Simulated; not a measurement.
**2H-WSSe bilayer (2H stacking) in a perpendicular field**

Wanted: the out-of-plane response of the 2H-WSSe bilayer (2H stacking). A positive field points along +c.

Program: an electronic-structure code. Level of theory: plane-wave DFT, PBE-D3(BJ), built-in PAW, in the first sound run; inputs show where later runs differ. Results are calculated unless marked as measured.

Report form: the programs' logs are mostly left out.

## (1) The structure

The cell holds 6 atoms: 2 Se, 2 W and 2 S. Cell: a = 3.250 Å, b = 3.250 Å, c = 28.260 Å, α = 90.0°, β = 90.0°, γ = 120.0°. Regions: layer 1: 2H-WSSe, 3 atoms (1 Se, 1 W and 1 S); layer 2: 2H-WSSe, 3 atoms (1 Se, 1 W and 1 S). Vacuum lies along c.

## (2) Relaxation

The starting cell is a guess, so the in-plane lattice and the atoms are relaxed first, with the slab cut off from its images along the normal. The program lengthens the vector along the normal by itself, so c and the volume that it reports differ from the typed ones.

Input file input.yaml:

```yaml
crystal:
  lattice:
    - [3.25, 0.0, 0.0]
    - [-1.625, 2.8145825623, 0.0]
    - [0.0, 0.0, 28.2596256168]
  atoms:
    - { symbol: Se, position: [0.3333333333, 0.6666666667, 0.3184755567] }
    - { symbol: W, position: [0.0, 0.0, 0.3860886228] }
    - { symbol: S, position: [0.3333333333, 0.6666666667, 0.4460360862] }
    - { symbol: Se, position: [0.0, 0.0, 0.5539639138] }
    - { symbol: W, position: [0.3333333333, 0.6666666667, 0.6215769798] }
    - { symbol: S, position: [0.0, 0.0, 0.6815244433] }
  periodic: [true, true, false]
kpoints:
  mp_grid: { grid: [12, 12, 1] }
hamiltonian:
  xc: pbe
  dispersion: d3bj
scf:
  occupations: { method: fermi_dirac, width: 0.05 }
  convergence: { dr2_threshold: 1.0e-09 }
relax:
  f_tol: 0.004
  max_steps: 90
  cell: {}
output:
  write_potential: true
  write_density: true
  volumetric_format: npy
```

Command:

```bash
dft run input.yaml --threads 4 --pin off --max-ram 6144MiB --backend cpu --events-out ev --progress --plain --runs-dir out
```

Wall time 66 s (4 threads of Arm Neoverse V2, shared host); peak memory 0.86 GiB; 4.3 min of CPU time.

Step by step:

```tsv
step	energy less that of the first step (eV)	largest force component (eV/Å)	volume (Å³)
1	0.0000	2.7061	405.41
2	-1.0139	0.9479	399.13
3	-1.0722	0.0807	396.77
4	-1.0716	0.0437	397.76
5	-1.0737	0.0048	397.41
6	-1.0737	0.0026	397.52
7*	-1.0733	0.0025	397.52
```

Relaxation steps marked * repeat the geometry before them on a plane-wave basis chosen anew for their cell, so energy and pressure can jump there. Relaxation step 4 was tried and not accepted.

The run keeps the 6 symmetry operations that it works with, so distortions that break them were not tested.

```tsv
cell as run	before	after	change
a (Å)	3.250	3.218	-1.0 %
b (Å)	3.250	3.218	-1.0 %
```

The atoms that moved most (Å, along periodic axes as changes of fractional coordinates times the final cell, across vacuum about the mean position):

```tsv
atom	dx	dy	dz	length
Se1	0.000	0.000	0.386	0.386
S6	0.000	0.000	-0.372	0.372
W5	0.000	0.000	-0.222	0.222
W2	0.000	0.000	0.194	0.194
S3	0.000	0.000	0.042	0.042
Se4	0.000	0.000	-0.029	0.029
```

The relaxed structure:

```cif
data_structure
_symmetry_space_group_name_H-M 'P 1'
_symmetry_Int_Tables_number 1
_cell_length_a 3.2182
_cell_length_b 3.2182
_cell_length_c 44.3193
_cell_angle_alpha 90.000
_cell_angle_beta 90.000
_cell_angle_gamma 120.000
_cell_volume 397.52
loop_
_atom_site_label
_atom_site_type_symbol
_atom_site_fract_x
_atom_site_fract_y
_atom_site_fract_z
_atom_site_occupancy
Se1 Se 0.33333 0.66667 0.21179 1
W2 W 0.00000 0.00000 0.25057 1
S3 S 0.33333 0.66667 0.28536 1
Se4 Se 0.00000 0.00000 0.35258 1
W5 W 0.33333 0.66667 0.39134 1
S6 S 0.00000 0.00000 0.42617 1
```

The lattice constant a goes from 3.250 to 3.218 Å.

## (3) Single point, field 0

A sawtooth potential applies the field, turning back in the middle of the vacuum. With the dipole correction the typed value is the field outside the slab. The induced dipole is small, so the SCF threshold is tight.

The cell differs from the one that the last finished run ended in (c 44.319 → 27.501 Å).

Input file input.yaml:

```yaml
crystal:
  lattice:
    - [3.2182244049, 0.0, 0.0]
    - [-1.6091122025, 2.7870640897, 0.0]
    - [0.0, 0.0, 27.5010844484]
  atoms:
    - { symbol: Se, position: [0.3333333333, 0.6666666667, 0.3272598219] }
    - { symbol: W, position: [0.0, 0.0, 0.389757415] }
    - { symbol: S, position: [0.3333333333, 0.6666666667, 0.4458160578] }
    - { symbol: Se, position: [0.0, 0.0, 0.5541502459] }
    - { symbol: W, position: [0.3333333333, 0.6666666667, 0.6166175693] }
    - { symbol: S, position: [0.0, 0.0, 0.6727401781] }
kpoints:
  mp_grid: { grid: [18, 18, 1] }
  band_path:
    path: [[0, 0, 0], [0.5, 0, 0], [0.33333333, 0.33333333, 0], [0, 0, 0]]
    npoints: 16
hamiltonian:
  xc: pbe
  dispersion: d3bj
scf:
  occupations: { method: fermi_dirac, width: 0.02585 }
  convergence: { dr2_threshold: 1.0e-10 }
efield:
  axis: 3
  dipole_correction: true
  ramp_position: 0.97
  ramp_width: 0.06
  amplitude: 0
output:
  dos: { projected: true, e_range: [-6, 5] }
  bader: true
  write_potential: true
  write_density: true
  volumetric_format: npy
  elf: true
```

Elapsed: 28 s, on 4 threads; peak memory 0.82 GiB; 1.8 min of CPU time.

This step gave:

* gap on the k-mesh: 1.009 eV
* dipole along the normal: -0.06866 e·Å
* gap along the path: 1.009 eV
* smallest direct gap along the path: 1.188 eV
* step between the vacuum levels: 1.385 eV
* ionisation energy, upper face: 5.674 eV
* electron affinity, upper face: 4.665 eV
* ionisation energy, lower face: 4.289 eV
* gap, the smaller of path and mesh: 1.009 eV

Running mean over a fixed 2.7 Å (it still follows the layers) of the planar mean; the ramp of the sawtooth is left out. Table of electron's electrostatic potential energy less the Fermi level by z:

```tsv
z (Å)	electron's electrostatic potential energy less the Fermi level (eV)
3.5	3.80
4.0	3.80
4.5	3.80
5.0	3.80
5.5	3.79
6.0	3.75
6.5	3.57
7.0	2.77
7.5	1.08
8.0	-0.812
8.5	-2.76
9.0	-5.34
9.5	-8.81
10.0	-10.8
10.5	-11.2
11.0	-11.6
11.5	-11.3
12.0	-8.40
12.5	-4.68
13.0	-2.40
13.5	-1.34
14.0	-0.864
14.5	-1.53
15.0	-3.36
15.5	-6.55
16.0	-9.49
16.5	-10.4
17.0	-10.8
17.5	-11.0
18.0	-9.40
18.5	-5.65
19.0	-2.36
19.5	0.0204
20.0	2.48
20.5	4.40
21.0	5.02
21.5	5.15
22.0	5.18
22.5	5.19
23.0	5.19
23.5	5.19
24.0	5.19
```

The density of states has structure finer than the step of the table below, so its rows give means over 0.25 eV, whole bins alone (the curve runs from -6 to 2.3 eV). Peaks (eV: height): -5.450: 10.1, -4.810: 25.1, -4.540: 9.50, -2.800: 14.4, 1.940: 9.81, 2.110: 11.4, 2.240: 13.0.

Density of states against energy, zero at the Fermi level of the run, which the smearing sets inside the gap; means over each step:

```tsv
energy (eV)	density of states (states/eV a cell)
-5.75	4.42
-5.50	3.86
-5.25	2.64
-5.00	4.92
-4.75	6.43
-4.50	5.75
-4.25	3.22
-4.00	5.35
-3.75	5.05
-3.50	4.20
-3.25	5.25
-3.00	4.83
-2.75	6.57
-2.50	5.35
-2.25	4.16
-2.00	5.30
-1.75	3.52
-1.50	2.83
-1.25	4.18
-1.00	1.85
-0.75	1.03
-0.50	0.223
-0.25	0
0.00	0
0.25	0
0.50	0.496
0.75	2.58
1.00	2.46
1.25	4.03
1.50	6.78
1.75	5.60
2.00	7.09
```

Projected DOS per atom over height of the atomic layer and energy from the Fermi level. Layers: Se W S Se W S from below.

Values in states/eV, 22 rows by 6 columns, each cell a mean:
```
0.46 1.51 0.52 0.79 2.95 0.79
0.51 2.48 0.67 0.34 1.27 0.22
0.73 2.56 0.50 0.35 0.91 0.16
0.54 1.53 0.24 0.04 0.09 0.01
0.27 0.64 0.13 0.03 0.07 0.01
0.00 0.00 0.00 0.00 0.00 0.00
0.00 0.00 0.00 0.00 0.00 0.00
0.00 0.02 0.02 0.05 0.26 0.05
0.00 0.02 0.01 0.19 1.05 0.27
0.05 0.47 0.18 0.50 1.69 0.73
0.29 1.19 0.38 0.34 0.51 0.30
0.38 1.37 0.50 1.20 0.86 0.62
0.73 0.67 0.41 1.23 0.78 0.99
1.22 0.95 0.62 1.12 0.60 0.92
1.30 0.73 1.06 0.47 0.87 0.77
0.74 0.57 0.75 0.50 0.81 0.72
0.59 0.84 0.82 0.97 1.05 1.33
0.61 0.98 0.93 0.38 0.45 0.52
0.82 0.76 0.93 0.81 0.99 1.21
0.56 0.54 0.61 0.75 0.64 0.77
0.86 0.91 0.92 0.38 0.32 0.41
0.81 0.71 0.94 0.83 0.85 0.91
```
Columns: height of the atomic layer (Å) from 9 to 18.5 (not evenly spaced); rows upwards: energy from the Fermi level (eV) from -5.96 to 2.23.

Electronic bands along the path, in eV, zero at the Fermi level of the run, which the smearing sets inside the gap:

```tsv
point	band 33	band 34	band 35	band 36	band 37	band 38	band 39	band 40
Γ	-1.79	-1.79	-1.18	-0.48	1.73	1.73	2.00	2.00
halfway	-2.33	-2.13	-2.01	-1.42	0.81	1.31	1.51	1.97
M	-2.19	-2.18	-1.53	-1.51	1.53	1.79	2.18	2.48
halfway	-3.24	-2.76	-1.60	-0.94	1.20	1.84	2.10	2.25
K	-3.47	-2.95	-1.24	-0.59	0.60	1.25	1.67	2.56
halfway	-2.60	-2.01	-1.94	-1.29	0.52	1.22	1.40	1.86
Γ	-1.79	-1.79	-1.18	-0.48	1.73	1.73	2.00	2.00
```

Electrostatic potential energy in the ca plane at fractional y = 0.667, with atoms of Se and S and W within 0.2 Å of it. With pseudopotentials it is smooth inside the atoms' cores, unlike the true potential.

Values in eV, 5 rows by 16 columns, each cell a mean:
```
  8   8   8   8   7   4  -1 -14   1   6   7  -3  -3   2   1  -2
  8   8   8   8   6  -3  -2  -7  -1   2   7   1  -1  -8  -2   2
  8   8   8   8   2 -12 -10   1 -21 -20   6   6  -3 -38 -20   5
  8   8   8   8   0  -9 -10   2 -25 -24   6   6  -5 -40 -24   6
  8   8   8   8   5 -10  -5  -3  -7  -5   7   3  -1 -21  -8   4
```
Columns run along c (16.0 Å, from fractional 0.13 to 0.71 of the cell; values clipped at the 3rd and 97th percentile), rows up along a (3.2 Å). Atoms in or near the plane, at fractional coordinates: Se at (0.33, 0.33), S at (0.45, 0.33), W at (0.62, 0.33).

Valence density in the ca plane at fractional y = 0.667, with atoms of Se and S and W within 0.2 Å of it. It is the smooth field of the valence electrons, not physical close to the nuclei.

Ten steps, logarithmic in the rise over the least value, from '0' (0 e/Å³) to '9' (25 e/Å³), each cell a mean:
```
00000000000000000001111232211100000122221111
00000000000000000001111232211100000122221111
00000000000000000012222222222211000112222222
00000000000000000135532111233332000011124554
00000000000000001258963211233232100001135666
00000000000000001259973211232233100001135666
00000000000000000235642111233332100011124554
00000000000000000112222222222211000112222332
```
Columns run along c (16.0 Å, from fractional 0.07 to 0.65 of the cell), rows up along a (3.2 Å). Atoms in or near the plane, at fractional coordinates: Se at (0.33, 0.33), S at (0.45, 0.33), W at (0.62, 0.33).

ELF in the ca plane at fractional y = 0.667, with atoms of Se and S and W within 0.2 Å of it. It is the smooth field of the valence electrons, not physical close to the nuclei.

Ten even steps from '0' (0.00) to '9' (0.93), each cell a mean:
```
00000000000000000123332233123321015777764334
00000000000000000112331233122210015777764334
00000000000000024567764222357764103566642222
00000000000001368887777422588898500234424664
00000000000002579985356423673389810012236547
00000000000002579984256423662289810012237437
00000000000001368987677422687799600134425665
00000000000000125777775322368876202566642332
```
Columns run along c (16.0 Å, from fractional 0.07 to 0.65 of the cell), rows up along a (3.2 Å). Atoms in or near the plane, at fractional coordinates: Se at (0.33, 0.33), S at (0.45, 0.33), W at (0.62, 0.33).

The gap is 1.01 eV, with the valence edge 5.67 eV and the conduction edge 4.66 eV under the upper vacuum level. Spin-orbit coupling, left out in this run, matters for the bands of elements this heavy.

## (4) Single point, field 0.1 V/Å

input.yaml, as its differences from that of step 3:

```diff
@@ -28,6 +28,4 @@
   ramp_width: 0.06
-  amplitude: 0
+  amplitude: 0.1
 output:
-  dos: { projected: true, e_range: [-6, 5] }
-  bader: true
   write_potential: true
@@ -35,2 +33 @@
   volumetric_format: npy
-  elf: true
```

It took 17 s on 4 threads; peak memory 0.8 GiB; 68 s of CPU time.

The dipole is -0.0153 e·Å, 0.0534 e·Å from its value without field, and the gap 0.943 eV.

## (5) Single point, field -0.1 V/Å

input.yaml, as its differences from that of step 4:

```diff
@@ -28,3 +28,3 @@
   ramp_width: 0.06
-  amplitude: 0.1
+  amplitude: -0.1
 output:
```

The job ended after 18 s (4 threads; peak memory 0.79 GiB).

The dipole is -0.122 e·Å, -0.0533 e·Å from its value without field, and the gap 1.071 eV.

## (6) Atoms held, field 0.2 V/Å

input.yaml, as its differences from that of step 5:

```diff
@@ -28,3 +28,3 @@
   ramp_width: 0.06
-  amplitude: -0.1
+  amplitude: 0.2
 output:
```

The job ended after 19 s (4 threads; peak memory 0.8 GiB).

The dipole is 0.0381 e·Å, 0.107 e·Å from its value without field, and the gap 0.872 eV.

## (7) Atoms held, field -0.2 V/Å

input.yaml, as its differences from that of step 6:

```diff
@@ -28,3 +28,3 @@
   ramp_width: 0.06
-  amplitude: 0.2
+  amplitude: -0.2
 output:
```

Run time: 18 s. Hardware: 4 threads; peak memory 0.79 GiB; 70 s of CPU time.

The dipole is -0.175 e·Å, -0.107 e·Å from its value without field, and the gap 1.125 eV.

## (8) Atoms held, field 0.35 V/Å

input.yaml, as its differences from that of step 7:

```diff
@@ -28,4 +28,6 @@
   ramp_width: 0.06
-  amplitude: -0.2
+  amplitude: 0.35
 output:
+  dos: { projected: true, e_range: [-6, 5] }
+  bader: true
   write_potential: true
@@ -33 +35,2 @@
   volumetric_format: npy
+  elf: true
```

Run time: 30 s. Hardware: 4 threads; peak memory 0.81 GiB.

The dipole is 0.118 e·Å, 0.187 e·Å from its value without field, and the gap 0.760 eV.

## (9) Response, atoms held

This step: plane-wave DFT, PBE-D3(BJ), built-in PAW; response to a field along the normal, atoms held.

The dipoles give the slope, and the difference of two potentials shows where the field is screened.

Numbers from this step:

| Quantity | Value |
| --- | --- |
| equivalent conductor thickness p/(ε₀AE) | 10.76 Å |
| distance between the outer atoms | 9.501 Å |

Dipole of the cell against applied field:

```tsv
applied field (V/Å)	dipole of the cell (e·Å)
-0.200	-0.175
-0.100	-0.122
0.000	-0.0687
0.100	-0.0153
0.200	0.0381
0.350	0.118
```

Local field over the applied field, running mean. From the potentials at -0.1 and 0.1 V/Å; running mean over 2.5 Å. Table of local field over applied field by z:

```tsv
z (Å)	local field over applied field
5	0.995
6	0.960
7	0.782
8	0.444
9	0.138
10	0.0441
11	0.0433
12	0.100
13	0.239
14	0.265
15	0.142
16	0.0492
17	0.0390
18	0.0921
19	0.322
20	0.669
21	0.923
22	0.990
23	0.999
```

Electrons, planar mean, per unit field. Table of induced electron density by z:

z (Å), induced electron density (e/Å³ per V/Å) and a bar from the least value:
```
      4.5    0.00001 ###############
      5.0    0.00002 ###############
      5.5    0.00007 ###############
      6.0    0.00019 ################
      6.5    0.00051 #################
      7.0    0.00127 ####################
      7.5    0.00269 ##########################
      8.0    0.00355 ##############################
      8.5    0.00154 ######################
      9.0    0.00084 ###################
      9.5    0.00046 #################
     10.0   -0.00079 ############
     10.5   -0.00001 ###############
     11.0    0.00032 ################
     11.5    0.00014 ################
     12.0   -0.00071 ############
     12.5   -0.00089 ###########
     13.0   -0.00205 #######
     13.5   -0.00084 ############
     14.0    0.00143 #####################
     14.5    0.00183 #######################
     15.0    0.00087 ###################
     15.5    0.00058 ##################
     16.0   -0.00029 ##############
     16.5   -0.00043 #############
     17.0    0.00012 ################
     17.5    0.00039 #################
     18.0   -0.00038 ##############
     18.5   -0.00094 ###########
     19.0   -0.00208 ######
     19.5   -0.00360 
     20.0   -0.00229 ######
     20.5   -0.00098 ###########
     21.0   -0.00037 ##############
     21.5   -0.00013 ###############
     22.0   -0.00005 ###############
     22.5   -0.00001 ###############
     23.0    0.00000 ###############
```

The smaller of the gaps on the path and on the k-mesh, counted as 0 under 0.03 eV. The gap by applied field:

```tsv
applied field (V/Å)	gap (eV)
-0.200	1.13
-0.100	1.07
0.000	1.01
0.100	0.943
0.200	0.872
0.350	0.760
```

By hand: between -0.1 and 0.1 V/Å the dipole changes by 0.1067 e·Å, a slope of 0.5335 e·Å²/V. A perfect conductor of thickness t has p = ε₀AEt, so t = 180.95 × 0.5335 / 8.969 = 10.76 Å (e/ε₀ = 180.95 V·Å, A in Å²).

The induced dipole is that of a conductor 10.76 Å thick.

## (10) A changed input

This step: plane-wave DFT, PBE-D3(BJ), built-in PAW.

A run with a changed input: it repeats the earlier run at 0.1 V/Å with efield.dipole_correction from true to false.

input.yaml, as its differences from that of step 8:

```diff
@@ -25,9 +25,7 @@
   axis: 3
-  dipole_correction: true
+  dipole_correction: false
   ramp_position: 0.97
   ramp_width: 0.06
-  amplitude: 0.35
+  amplitude: 0.1
 output:
-  dos: { projected: true, e_range: [-6, 5] }
-  bader: true
   write_potential: true
@@ -35,2 +33 @@
   volumetric_format: npy
-  elf: true
```

The job ended after 17 s (4 threads; peak memory 0.81 GiB).

```tsv
quantity	this run	earlier run	difference
dipole along the normal (e·Å)	-0.02513	-0.01529	-0.0098
gap along the path (eV)	0.9556	0.9430	0.013
smallest direct gap along the path (eV)	1.121	1.105	0.015
```

With the dipole correction off, the periodic images add a field of their own to the typed one.

What moves beyond 0.01 in its unit (for the dipole 0.5 % and 5e-5 e·Å): dipole along the normal (-0.00984 e·Å), smallest direct gap along the path (+0.0152 eV) and gap along the path (+0.0126 eV).

These numbers are not those of the isolated slab.

## (11) Varying the input

This step: plane-wave DFT, PBE-D3(BJ), built-in PAW, but for the change named below.

Another changed input: it repeats the earlier run at 0.1 V/Å with hamiltonian.pseudopotentials to kind: nc, accuracy: standard.

input.yaml, as its differences from that of step 10:

```diff
@@ -20,2 +20,3 @@
   dispersion: d3bj
+  pseudopotentials: { kind: nc, accuracy: standard }
 scf:
@@ -25,3 +26,3 @@
   axis: 3
-  dipole_correction: false
+  dipole_correction: true
   ramp_position: 0.97
```

It took 83 s on 4 threads; peak memory 2.3 GiB; 5.5 min of CPU time.

Numbers from this step:

* gap on the k-mesh: 0.9581 eV
* dipole along the normal: -0.01240 e·Å
* gap along the path: 0.9581 eV
* smallest direct gap along the path: 1.129 eV
* gap, the smaller of path and mesh: 0.9581 eV

Electronic bands along the path, in eV, zero at the Fermi level of the run, which the smearing sets inside the gap:

```tsv
point	band 33	band 34	band 35	band 36	band 37	band 38	band 39	band 40
Γ	-1.76	-1.76	-1.17	-0.46	1.70	1.70	1.96	1.96
halfway	-2.32	-2.10	-2.02	-1.39	0.78	1.28	1.52	2.00
M	-2.22	-2.20	-1.50	-1.48	1.50	1.76	2.21	2.49
halfway	-3.22	-2.73	-1.62	-0.91	1.18	1.86	2.07	2.24
K	-3.48	-2.91	-1.26	-0.56	0.57	1.28	1.65	2.52
halfway	-2.58	-1.98	-1.96	-1.25	0.50	1.23	1.37	1.86
Γ	-1.76	-1.76	-1.17	-0.46	1.70	1.70	1.96	1.96
```

```tsv
quantity	this run	earlier run	difference
dipole along the normal (e·Å)	-0.01240	-0.01529	0.0029
gap along the path (eV)	0.9581	0.9430	0.015
smallest direct gap along the path (eV)	1.129	1.105	0.023
```

What moves beyond 0.01 in its unit (for the dipole 0.5 % and 5e-5 e·Å): dipole along the normal (+0.00289 e·Å), smallest direct gap along the path (+0.0235 eV) and gap along the path (+0.0151 eV).

## (12) Summary of results

| Quantity | Value |
| --- | --- |
| gap without field | 1.01 eV |
| ionisation energy, upper face | 5.67 eV |
| electron affinity, upper face | 4.66 eV |
| step between the vacuum levels | 1.39 eV |
| equivalent conductor thickness, atoms held | 10.8 Å |

In words: The induced dipole equals that of a perfect conductor 10.76 Å thick, while the outer atoms lie 9.50 Å apart; an out-of-plane ε follows only once a thickness t is chosen, by 1 − 1/ε = 10.76 Å / t. The two faces differ: the vacuum level above lies 1.39 eV higher than the one below. The gap goes from 1.01 eV to 0.76 eV at 0.35 V/Å. With the field reversed the gap is 1.13 eV at -0.2 V/Å. Semilocal functionals give gaps that are too small, and excitons are not included. Spin-orbit coupling is left out, which matters for the bands of elements this heavy.

[Logs are printed without paths, hosts, clocks, repeated set-up lines and the standing remarks that a program may print on its own settings, such as how far it seeks lower states.]

[Hosts, paths, dates, database ids (printed as entryN), source tags and the programs' standing remarks are cut or masked in the printed files.]

[Maps of the electrostatic potential energy from the program leave out the sawtooth potential of an applied field or a dipole correction, so their vacuum need not be flat; planar profiles and work functions include it.]

[The density of states shown here was stored with 400 of the rows of the run's finer table, so its peaks can read low, often by over a quarter, or be missed, and its means over a window can be off by a tenth or more.]
